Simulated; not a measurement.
# GeCl2 (model cell, started as CdI2 type): following an unstable mode

Which phase does GeCl2 (model cell, started as CdI2 type) fall into along its unstable mode, and how much energy does it gain?

Calculated with an electronic-structure code; DFT PBEsol, scalar-relativistic, plane waves, PAW.

The structure was built from a prototype and need not be the compound's stable phase.

### Step 1. Starting point

It takes space group P-3m1 (No. 164, trigonal). Conventional cell: a = 3.852 Å, b = 3.852 Å, c = 6.294 Å, α = 90.00°, β = 90.00°, γ = 120.00°. Nearest to Ge lie 6 Cl at 2.66 Å. Nearest to Cl lie 3 Ge at 2.66 Å. Farther neighbours and most contacts between anions are not listed.

### Step 2. Response at finite wavevector

The cell comes from relaxations at this level that are not shown. Stability and thermal properties need the whole zone. Linear response on a 3×3×2 q mesh gives force constants as far as a supercell of that size would, and the tensors from the zone-centre run are typed in so that the long-range dipole term is interpolated apart.

input.yaml

```yaml
crystal:
  lattice:
    - [3.8520090793, 0.0, 0.0]
    - [-1.9260045396, 3.3359377183, 0.0]
    - [0.0, 0.0, 6.293730571]
  atoms:
    - { symbol: Ge, position: [0.0, 0.0, 0.0] }
    - { symbol: Cl, position: [0.3333333333, 0.6666666667, 0.2331499214] }
    - { symbol: Cl, position: [0.6666666667, 0.3333333333, 0.7668500786] }
kpoints:
  mp_grid: { grid: [9, 9, 4] }
hamiltonian:
  xc: pbesol
scf:
  occupations: { method: fixed }
output:
  eigenvalues: true
phonons:
  method: dfpt
  qmesh: [3, 3, 2]
  temperatures: { t_max: 1000, t_step: 50 }
  qpath:
    path:
      - [[0.0, 0.0, 0.0], [0.5, 0.0, 0.0], [0.33333333, 0.33333333, 0.0], [0.0, 0.0, 0.0], [0.0, 0.0, 0.5], [0.5, 0.0, 0.5], [0.33333333, 0.33333333, 0.5], [0.0, 0.0, 0.5]]
      - [[0.5, 0.0, 0.5], [0.5, 0.0, 0.0]]
      - [[0.33333333, 0.33333333, 0.5], [0.33333333, 0.33333333, 0.0]]
    npoints: 10
  non_analytic_term:
    high_frequency_dielectric_tensor: [[5.1691, 0.0, 0.0], [0.0, 5.1691, 0.0], [0.0, 0.0, 3.075]]
    born_effective_charges:
      - { species: Ge, tensor: [[4.2456, 0.0, 0.0], [0.0, 4.2456, 0.0], [0.0, 0.0, 1.345]] }
      - { species: Cl, tensor: [[-2.1228, 0.0, 0.0], [0.0, -2.1228, 0.0], [0.0, 0.0, -0.6725]] }
      - { species: Cl, tensor: [[-2.1228, 0.0, 0.0], [0.0, -2.1228, 0.0], [0.0, 0.0, -0.6725]] }
    source: "zone-centre run at this cell"
```

Command:

```console
dft run input.yaml --threads 4 --pin off --max-ram 7168MiB --backend cpu --events-out ev --progress --plain --runs-dir out
```

Numbers of over 12 decimals in the logs are rounded to 6 here.

The log of the run:

```text
Warning: phonons: the dynamical matrix that this run interpolates holds no multipole term above the dipole-dipole one, and a site of this crystal is no centre of inversion, so its interpolated transverse optical and acoustic branches and sound speeds can stay off near Gamma, and the density of states and the thermodynamics with them. What a run solves at a wave vector of phonons.qpoints, Gamma apart, where the deck admits one, is free of this, and under fd what a larger phonons.supercell samples
Engine: dft, aarch64-unknown-linux-gnu
Pseudopotentials: kind: paw
Pseudopotential: Ge, paw, valence charge 14, recommended cutoff 420 eV (normal), Ge.paw
Pseudopotential: Cl, paw, valence charge 7, recommended cutoff 420 eV (normal), Cl.paw
Functional definition: PBEsol
  exchange = pbesol_x
  correlation = pbesol_c
Crystal: 3 atoms, lattice volume = 80.875 Å³
Basis set: ecut = 420 eV, 1581 PW (Γ), exchange–correlation on 54×54×90 points (8 copies of the dense FFT grid, shifted against one another)
Bands: 18, of which v1, the nominal top of the filled ones, is band 14 counted from 1 (13 counted from 0)
Symmetry: 12 space group operations
k-points: 43 of 324
Non-local potential: Ge, projectors of the file, l = 0: 2, l = 1: 2, l = 2: 3, l = 3: 1
Non-local potential: Cl, projectors of the file, l = 0: 2, l = 1: 2, l = 2: 2
PAW form: soft (Blöchl's): semilocal exchange-correlation on the pseudo side does not see the compensation charge
PAW frozen core: Ge, regenerated for the run's functional, and the local potential with it (the file was generated under x = pbe(κ = 0.804, μ = 0.219515), c = pbe(β = 0.066725))
PAW frozen core: Cl, regenerated for the run's functional, and the local potential with it (the file was generated under x = pbe(κ = 0.804, μ = 0.219515), c = pbe(β = 0.066725))
PAW one-centre angular grid: Ge, 590 points (default); XC on 64 Gauss nodes
PAW one-centre angular grid: Cl, 110 points (default); XC on 64 Gauss nodes
Initial density: superposition of atomic densities (neutral atoms: chi_scale 0, normalization atom), corrected by the library's trained network
Initial wavefunctions: pseudopotential atomic-orbital guess
Functional: x = pbesol(κ = 0.804, μ = 0.123457), c = pbesol(β = 0.046)
SCF iter   1: F=—  HF=-6377.374193 eV  |F-HF|=—  |Δ(HF+E_count)|=         —  Δρ=3.33e-3  dr2=1.50e-2  ethr=1.77e-3  ⟨swp⟩=4.4  Hψ=3277  notcnv=0  defer=45
preconditioner: auto → Resta (q_TF=auto, 2.286 Å⁻¹)  ε∞=3.8  [insulator: Δε(μ)=2.298 eV  Ē_g=10.533 eV  n_scr=22 (ndim 8)  ℏωp=17.5 eV  f_vac=0.151  ε∞_Penn≈3.8]
SCF iter   2: F=—  HF=-6377.369095 eV  |F-HF|=—  |Δ(HF+E_count)|=   5.10e-3  Δρ=1.20e-3  dr2=1.48e-3  ethr=5.36e-5  ⟨swp⟩=2.4  Hψ=1471  notcnv=0  defer=83
SCF iter   3: F=—  HF=-6377.369094 eV  |F-HF|=—  |Δ(HF+E_count)|=   1.78e-6  Δρ=3.79e-4  dr2=9.28e-5  ethr=5.28e-6  ⟨swp⟩=3.0  Hψ=1466  notcnv=0  defer=83
SCF iter   4: F=—  HF=-6377.369172 eV  |F-HF|=—  |Δ(HF+E_count)|=   7.86e-5  Δρ=1.53e-4  dr2=1.96e-5  ethr=3.32e-7  ⟨swp⟩=2.0  Hψ=1373  notcnv=0  defer=64
SCF iter   5: F=—  HF=-6377.369195 eV  |F-HF|=—  |Δ(HF+E_count)|=   2.31e-5  Δρ=4.32e-5  dr2=2.82e-6  ethr=6.98e-8  ⟨swp⟩=2.0  Hψ=1375  notcnv=0  defer=17
SCF iter   6: F=—  HF=-6377.369199 eV  |F-HF|=—  |Δ(HF+E_count)|=   3.89e-6  Δρ=2.01e-5  dr2=5.41e-7  ethr=1.01e-8  ⟨swp⟩=2.8  Hψ=1371  notcnv=0  defer=13
SCF iter   7: F=—  HF=-6377.369199 eV  |F-HF|=—  |Δ(HF+E_count)|=   1.04e-7  Δρ=4.55e-6  dr2=2.90e-8  ethr=1.93e-9  ⟨swp⟩=2.3  Hψ=1132  notcnv=0  defer=15
SCF iter   8: F=—  HF=-6377.369199 eV  |F-HF|=—  |Δ(HF+E_count)|=   6.31e-8  Δρ=1.40e-6  dr2=2.79e-9  ethr=1.04e-10  ⟨swp⟩=2.2  Hψ=1249  notcnv=0  defer=18
SCF iter   9: F=—  HF=-6377.369199 eV  |F-HF|=—  |Δ(HF+E_count)|=   4.83e-9  Δρ=2.72e-7  dr2=9.15e-11  ethr=9.96e-12  ⟨swp⟩=2.6  Hψ=1273  notcnv=0  defer=19
SCF iter  10: F=-6377.369199 eV  HF=-6377.369199 eV  |F-HF|=6.37e-12  |Δ(HF+E_count)|=  1.46e-10  Δρ=3.46e-8  dr2=1.20e-12  ethr=1.00e-12  ⟨swp⟩=9.2  Hψ=4581  notcnv=0
SCF 1 converged in 10 iterations: F = -6377.369199 eV  dr2 = 1.20e-12
  greatest PAW one-centre occupation: 0.999 electrons in one spin orbital (limit 2), on the Ge atom at site 0 (counted from 0), in its partial waves of l = 2
NSCF: frozen V_eff on 43 k-points
NSCF: frozen V_eff on 95 k-points
DFPT response loops at q = (0, 0, 0) (fractional): preconditioner auto → none (the input reference at scf.mixing.eps_inf says where Resta's filter doesn't serve); β = 0.50; Broyden in place of MSR1
NSCF: frozen V_eff on 190 k-points
DFPT response loops at q = (0, 0, -0.5) (fractional): mixed as the last ones told, above
NSCF: frozen V_eff on 360 k-points
DFPT response loops at q = (0, 0.333333, 0) (fractional): mixed as the last ones told, above
NSCF: frozen V_eff on 360 k-points
DFPT response loops at q = (0, 0.333333, -0.5) (fractional): mixed as the last ones told, above
NSCF: frozen V_eff on 342 k-points
DFPT response loops at q = (0.333333, 0.333333, 0) (fractional): mixed as the last ones told, above
NSCF: frozen V_eff on 342 k-points
DFPT response loops at q = (0.333333, 0.333333, -0.5) (fractional): mixed as the last ones told, above
WARN: phonons: 15 modes above zero would be rigid motions if what is in doubt were free, and are counted in the zero-point energy, free energy, entropy and heat capacity. With what each adds to F at 1000 K, by the weight of its row in the mesh: 3.02 cm⁻¹ (-0.000 eV; rigid weight 1.000, of which rotation 0.000), 3.02 cm⁻¹ (-0.000 eV; rigid weight 1.000, of which rotation 0.000), 5.60 cm⁻¹ (-0.000 eV; rigid weight 1.000, of which rotation 0.000), 5.66 cm⁻¹ (-0.000 eV; rigid weight 0.999, of which rotation 0.000), 5.66 cm⁻¹ (-0.000 eV; rigid weight 0.999, of which rotation 0.000), 7.64 cm⁻¹ (-0.000 eV; [rest of the remark cut]
SCF converged after 10 iterations
Free energy (F): -6377.369199 eV
Harris-Foulkes:  -6377.369199 eV  (|F-HF|=6.37e-12)
Internal energy: -6377.369199 eV  (E = F + TS)
E sigma→0 (E₀):  -6377.369199 eV
Fermi energy:    2.767100 eV
--- Per-component energies (eV) ---
  E_band       = -261.653391
  E_kinetic    = 428.578284
  E_local      = -3634.274923  (includes V_loc(G=0)·N_el)
  E_nonlocal   = 470.895194
  E_hartree    = 1535.241090
  E_xc         = -285.493777
  E_vxc        = -305.206602  (∫ρ·V_xc dr)
  E_paw        = -3254.090511  (= ΣΔE_a)
  E_vpaw       = -292.128041  (= ΣTr[D̂ρ^β])
  E_aug_tail   = 0.000513  (compensation charges beyond the density's cutoff)
  E_ewald      = -1639.299870
  E_core_change = 1.074800  (= ΣΔE_core)
  E_smearing   = -0.000000  (= −TS)
  E_closure    = -0.000000  (closes the sum)
  Σ components = -6377.369199   (vs F -6377.369199, Δ=0.00e0)
--- Band table (eV; the first three rows and the last of 43) ---
  k-point 0: bands = [... 10 lower, 0.7727, 0.7727, 1.1010, 1.7132, 5.2540, 6.7128, 6.7128, 10.2893]
  k-point 1: bands = [... 10 lower, 0.7036, 0.7992, 0.7992, 2.1187, 5.1882, 6.6791, 6.6791, 10.6028]
  k-point 2: bands = [... 10 lower, 0.6902, 0.8172, 0.8172, 2.3716, 5.1193, 6.6461, 6.6461, 11.1606]
  k-point 42: bands = [... 10 lower, -0.8340, 0.8658, 0.8658, 2.7671, 7.0480, 7.0480, 7.7252, 11.6616]
--- Phonons (Γ-DFPT): 4 representative perturbations + reference (Σ response iterations 14) ---
  ASR residual: 5.541e-5 → 0.000e0 eV/Å²; symmetrization residual: 4.152e-6 eV/Å²
  ASR residual per site (eV/Å²): 5.54e-5 4.04e-5 4.04e-5
  Γ frequencies (cm⁻¹): 0.00 0.00 0.00 51.58 51.58 159.07 159.07 197.11 238.61
--- Phonons (arbitrary-q DFPT): 6 irreducible q on the 3×3×2 mesh ---
  q = [0.0000, 0.0000, 0.0000] (star 1, of the zone-centre solve; hermiticity 1.11e-6, symmetrization 8.58e-11): -0.00 -0.00 -0.00 51.58 51.58 159.07 159.07 197.11 238.61
  q = [0.0000, 0.0000, -0.5000] (star 1, 4 solved perturbations in 276 linear systems a pass and spin channel, the states on 95 of 324 k-point pairs; hermiticity 9.69e-7, symmetrization 1.26e-9): 9.26 9.26 18.19 55.26 55.26 158.37 158.37 195.71 259.25
  q = [0.0000, 0.3333, 0.0000] (star 6, 6 solved perturbations on 180 of 324 k-point pairs; hermiticity 1.12e-6, symmetrization 1.01e-10): -37.64 15.09 62.18 75.99 98.59 150.55 182.22 192.74 234.91
  q = [0.0000, 0.3333, -0.5000] (star 6, 6 solved perturbations on 180 of 324 k-point pairs; hermiticity 1.42e-6, symmetrization 1.07e-10): -40.87 10.64 62.03 77.19 97.58 151.04 184.50 192.66 225.71
  q = [0.3333, 0.3333, 0.0000] (star 2, 4 solved perturbations in 476 linear systems a pass and spin channel, the states on 171 of 324 k-point pairs; hermiticity 2.32e-6, symmetrization 1.04e-6): -79.92 63.30 100.48 100.48 121.33 121.33 181.24 181.24 195.15
  q = [0.3333, 0.3333, -0.5000] (star 2, 4 solved perturbations in 476 linear systems a pass and spin channel, the states on 171 of 324 k-point pairs; hermiticity 1.44e-6, symmetrization 6.56e-7): -77.55 64.55 102.60 102.60 122.56 122.56 181.44 181.44 194.66
  sum rule: each row above includes the acoustic sum rule's correction from the zone centre's row sums; it moved no ω² by more than (0.56 cm⁻¹)²
  mesh force constants: q→R imaginary residual 0.00e0; ASR residual 5.541e-5 → 0.000e0 eV/Å²; symmetrization residual 3.109e-15 eV/Å²
  interpolated dispersion: 94 rows × 9 modes
  density of states and harmonic sums: on the 18×18×10 q-mesh, interpolated from the force constants of a 3×3×2 supercell (with the dipole–dipole term of supplied tensors)
  largest difference from the sums on the solved wave vectors: F 9.05e-3 eV, S 3.81e-5 and C_V 2.15e-5 eV/K
  zero-point energy: 0.064623 eV/cell   skipped modes (ω ≤ 0): 267, of them read as no rigid motion or as one in doubt: 264 (8.043e-1 modes/cell left out, lowest -88.88 cm⁻¹)   rigid motions above zero, counted: 15   left out of the sums: 8.95e-2 of the cell's modes: C_V's classical limit lies that fraction below 3 k_B per atom; for a crystal, a wire or a layer, F and S can be off by more, and a phonons.interpolated_qmesh denser along its periods is the remedy for the sampling
```

Run time: 2.3 min. Hardware: 4 threads of Arm Neoverse V1, shared host; peak memory 0.9 GiB; 8.8 min of CPU time.

This step gave:

* gap on the k-mesh: 2.352 eV
* volume per atom: 26.96 Å³
* sum-rule residual before enforcement: 5.54e-5 eV/Å²
* lowest frequency on the path: -88.88 cm⁻¹
* point group: -3m
* highest frequency on the path or at a solved wavevector: 259.2 cm⁻¹
* highest optical mode at the zone centre (no LO-TO term): 238.6 cm⁻¹
* lowest optical zone-centre mode: 51.58 cm⁻¹
* lowest mode on the q mesh (acoustic modes at Γ apart): -79.92 cm⁻¹

Frequencies (cm⁻¹) solved at each irreducible wavevector; negative means imaginary. Frequencies by wavevector, by row:

```tsv
q in reciprocal lattice units	star	mode 1	mode 2	mode 3	mode 4	mode 5	mode 6	mode 7	mode 8	mode 9
0 0 0	1	0	0	0	51.6	51.6	159.1	159.1	197.1	238.6
0 0 -0.5	1	9.3	9.3	18.2	55.3	55.3	158.4	158.4	195.7	259.2
0 0.3333 0	6	-37.6	15.1	62.2	76	98.6	150.6	182.2	192.7	234.9
0 0.3333 -0.5	6	-40.9	10.6	62	77.2	97.6	151	184.5	192.7	225.7
0.3333 0.3333 0	2	-79.9	63.3	100.5	100.5	121.3	121.3	181.2	181.2	195.2
0.3333 0.3333 -0.5	2	-77.5	64.5	102.6	102.6	122.6	122.6	181.4	181.4	194.7
```

Interpolated from a 3×3×2 q mesh, with the LO-TO term (at Γ the limit along the path; where Γ stands inside the path, tables give the limit on arrival). Phonon branches along the path, in cm⁻¹:

```tsv
point	branch 1	branch 2	branch 3	branch 4	branch 5	branch 6	branch 7	branch 8	branch 9
Γ	0	0	0	52	159	159	197	239	249
halfway	14	44	48	80	110	150	191	203	241
M	-84	-60	54	77	107	155	164	205	223
halfway	-79	57	62	91	107	141	166	200	210
K	-80	63	100	100	121	121	181	181	195
halfway	34	48	66	92	105	132	189	199	233
Γ	0	0	0	52	159	159	197	239	249
halfway	7	7	13	53	53	159	159	196	259
A	9	9	18	55	55	158	158	196	259
halfway	-12	47	48	80	112	150	188	202	223
L	-89	-59	56	79	106	155	165	208	219
halfway	-80	58	64	92	108	142	168	201	207
H	-78	65	103	103	123	123	181	181	195
halfway	30	50	68	91	109	130	187	207	214
A	9	9	18	55	55	158	158	196	259
jump to L	-89	-59	56	79	106	155	165	208	219
halfway	-86	-59	55	78	107	155	164	206	221
M	-84	-60	54	77	107	155	164	205	223
jump to H	-78	65	103	103	123	123	181	181	195
halfway	-79	64	102	102	122	122	181	181	195
K	-80	63	100	100	121	121	181	181	195
```

The phonon branches as a text plot (rows in cm⁻¹):

```
    252 |***               **********                 ***
    237 |** ***           * ***      *               *
    223 |  *   ****      * *          ******        *    ****
    208 |   *   ****   **             *   ****    ***    ****
    194 |*******   ***********************   ************    ****
    179 |     *     *****            *  **    *****  *       ****
    165 |*     *****          *******     ****        *******
    150 |**********        ***      *********        *** ****
    136 |  *       *      **        **       **     ***
    121 |   *       ******                     *****         ****
    107 |     *************           *  ***********     ********
     92 |    *     ** *****            **   *** ****   *
     78 |     ******    **         *  * **** *    ***    ****
     63 |   *****  *****  **            ** *******  **       ****
     49 |****    **     ****************  * *     ***********
     34 | ****            ***       ** *              *
     20 |****            * ***   *****             ******
      5 |*                   *******                   **
     -9 |                             *
    -24 |    **   *
    -38 |     *         *              **
    -53 |      ***                       ***      *      ****
    -67 |      *       *                 *       *
    -82 |       *******                   *******        ********
         Γ      M    K        Γ   A       L    H       A|L M|H  K
```

Symmetry leaves 6 wavevectors to solve. The lowest mode among them, the acoustic zeros apart, lies at q = (0.333, 0.333, 0) and is imaginary, 79.9i cm⁻¹, so the energy falls along it. Between them the interpolated path dips to 89i cm⁻¹.

### Step 3. The mode frozen in, largest atomic shift 0 Å

The mode followed lies at q = (0.333, 0.333, 0) with frequency 79.9i cm⁻¹, the softest among the wavevectors solved. At small amplitude the distorted cell has space group no. 147 by a symmetry search on the positions. The undistorted cell that holds it gives the zero of energy on the same k mesh.

System of this step: GeCl2 (model cell, started as CdI2 type). It takes space group P-3m1 (No. 164, trigonal). The conventional cell has a = 3.852 Å, b = 3.852 Å, c = 6.294 Å, α = 90.00°, β = 90.00°, γ = 120.00°. Ge has 6 Cl at 2.66 Å nearest. Cl has 3 Ge at 2.66 Å nearest. Farther neighbours and most contacts between anions are not listed.

input.yaml

```yaml
crystal:
  lattice:
    - [0.0, 0.0, -6.293730571]
    - [0.0, -6.6718754365, 0.0]
    - [-5.7780136189, -3.3359377183, 0.0]
  atoms:
    - { symbol: Ge, position: [1.0, 0.6666666667, 0.6666666667] }
    - { symbol: Ge, position: [1.0, 0.3333333333, 0.3333333333] }
    - { symbol: Ge, position: [1.0, 1.0, 1.0] }
    - { symbol: Cl, position: [0.7668500786, 0.3333333333, 0.6666666667] }
    - { symbol: Cl, position: [0.7668500786, 1.0, 0.3333333333] }
    - { symbol: Cl, position: [0.7668500786, 0.6666666667, 1.0] }
    - { symbol: Cl, position: [0.2331499214, 0.6666666667, 0.3333333333] }
    - { symbol: Cl, position: [0.2331499214, 0.3333333333, 0.0] }
    - { symbol: Cl, position: [0.2331499214, 0.0, 0.6666666667] }
kpoints:
  mp_grid: { grid: [4, 6, 6] }
hamiltonian:
  xc: pbesol
scf:
  occupations: { method: gaussian, width: 0.02 }
output:
  forces: true
  stress: true
  eigenvalues: true
```

The log of the run:

```text
[...]
Crystal: 9 atoms, lattice volume = 242.624 Å³
Basis set: ecut = 420 eV, 4725 PW (Γ), exchange–correlation on 90×90×90 points (8 copies of the dense FFT grid, shifted against one another)
Bands: 51, of which v1, the nominal top of the filled ones, is band 42 counted from 1 (41 counted from 0)
Symmetry: 36 space group operations
[...]
k-points: 24 of 144
[...]
k-point 0: bands = [... 38 lower, 1.1010, 1.7131, 2.5425, 2.5425, 5.2539, 6.7127, 6.7127, 7.4967, ... 4 higher]
  k-point 1: bands = [... 38 lower, 1.0941, 2.1132, 2.4996, 2.5435, 5.5489, 6.5335, 6.8140, 7.1259, ... 4 higher]
  k-point 2: bands = [... 38 lower, 1.0778, 2.3060, 2.5184, 2.5760, 6.1246, 6.3852, 6.4642, 7.0136, ... 4 higher]
  k-point 23: bands = [... 38 lower, 0.8006, 2.2925, 2.2925, 2.2925, 6.2477, 6.2477, 6.2477, 7.4098, ... 4 higher]
[key lines of the parts left out:]
SCF converged after 7 iterations
Free energy (F): -19132.107606 eV
Fermi energy:    3.943162 eV
P = ⅓ Tr σ = 0.0017 GPa (0.017 kbar)
```

Elapsed: 4.5 s, on 4 threads; peak memory 0.72 GiB.

Numbers from this step:

```yaml
pressure: 0.001688 GPa
energy_from_the_undistorted_cell: 0 meV/atom
```

At this level the gap is 2.35 eV on the k-mesh of the self-consistent run, which can miss the band edges.

### Step 4. The mode frozen in, largest atomic shift 0.22 Å

The atoms are moved along the unstable eigenvector, the largest shift by 0.22 Å, with the cell fixed.

input.yaml

```yaml
crystal:
  lattice:
    - [0.0, 0.0, -6.293730571]
    - [0.0, -6.6718754365, 0.0]
    - [-5.7780136189, -3.3359377183, 0.0]
  atoms:
    - { symbol: Ge, position: [1.0102947312, 0.6666669577, 0.6666663756] }
    - { symbol: Ge, position: [0.999999751, 0.3333333333, 0.3333333333] }
    - { symbol: Ge, position: [0.9897047709, 0.999999709, 1.000000291] }
    - { symbol: Cl, position: [0.7668500853, 0.2952589065, 0.6857034091] }
    - { symbol: Cl, position: [0.766850072, 1.0190360518, 0.2952589064] }
    - { symbol: Cl, position: [0.7668500786, 0.6857057323, 1.0190363032] }
    - { symbol: Cl, position: [0.233149928, 0.6476299242, 0.3714077602] }
    - { symbol: Cl, position: [0.2331499147, 0.3714077602, -0.0190381236] }
    - { symbol: Cl, position: [0.2331499214, -0.019038375, 0.6476296728] }
kpoints:
  mp_grid: { grid: [4, 6, 6] }
hamiltonian:
  xc: pbesol
scf:
  occupations: { method: gaussian, width: 0.02 }
output:
  forces: true
  stress: true
  eigenvalues: true
```

The log of the run:

```text
[...]
k-point 0: bands = [... 38 lower, 0.9714, 1.7687, 2.4926, 2.5553, 5.4316, 6.8044, 6.8044, 7.4896, ... 4 higher]
  k-point 1: bands = [... 38 lower, 0.9851, 2.1445, 2.4697, 2.5557, 5.7014, 6.6193, 6.8769, 7.2248, ... 4 higher]
  k-point 2: bands = [... 38 lower, 1.0213, 2.2745, 2.5534, 2.5850, 6.2190, 6.4399, 6.6273, 7.0162, ... 4 higher]
  k-point 29: bands = [... 38 lower, 0.8595, 2.2507, 2.3336, 2.3336, 6.2674, 6.4074, 6.4074, 7.4403, ... 4 higher]
[key lines of the parts left out:]
SCF converged after 7 iterations
Free energy (F): -19132.176838 eV
Fermi energy:    4.013268 eV
P = ⅓ Tr σ = 0.7724 GPa (7.724 kbar)
```

It took 5.6 s on 4 threads; peak memory 0.76 GiB; 22 s of CPU time.

Numbers from this step:

* pressure: 0.7724 GPa
* gap on the k-mesh: 2.574 eV
* energy from the undistorted cell: -7.692 meV/atom

The energy, extrapolated to zero smearing, is -7.69 meV/atom against the undistorted cell.

The run ends at a pressure of 0.77 GPa, with forces up to 0.16 eV/Å.

(Part 1 of 2 ends here.)

[Logs are printed without paths, hosts, clocks, repeated set-up lines and the standing remarks that a program may print on its own settings, such as how far it seeks lower states.]

[Hosts, paths, dates, database ids (printed as entryN), source tags and the programs' standing remarks are cut or masked in the printed files.]
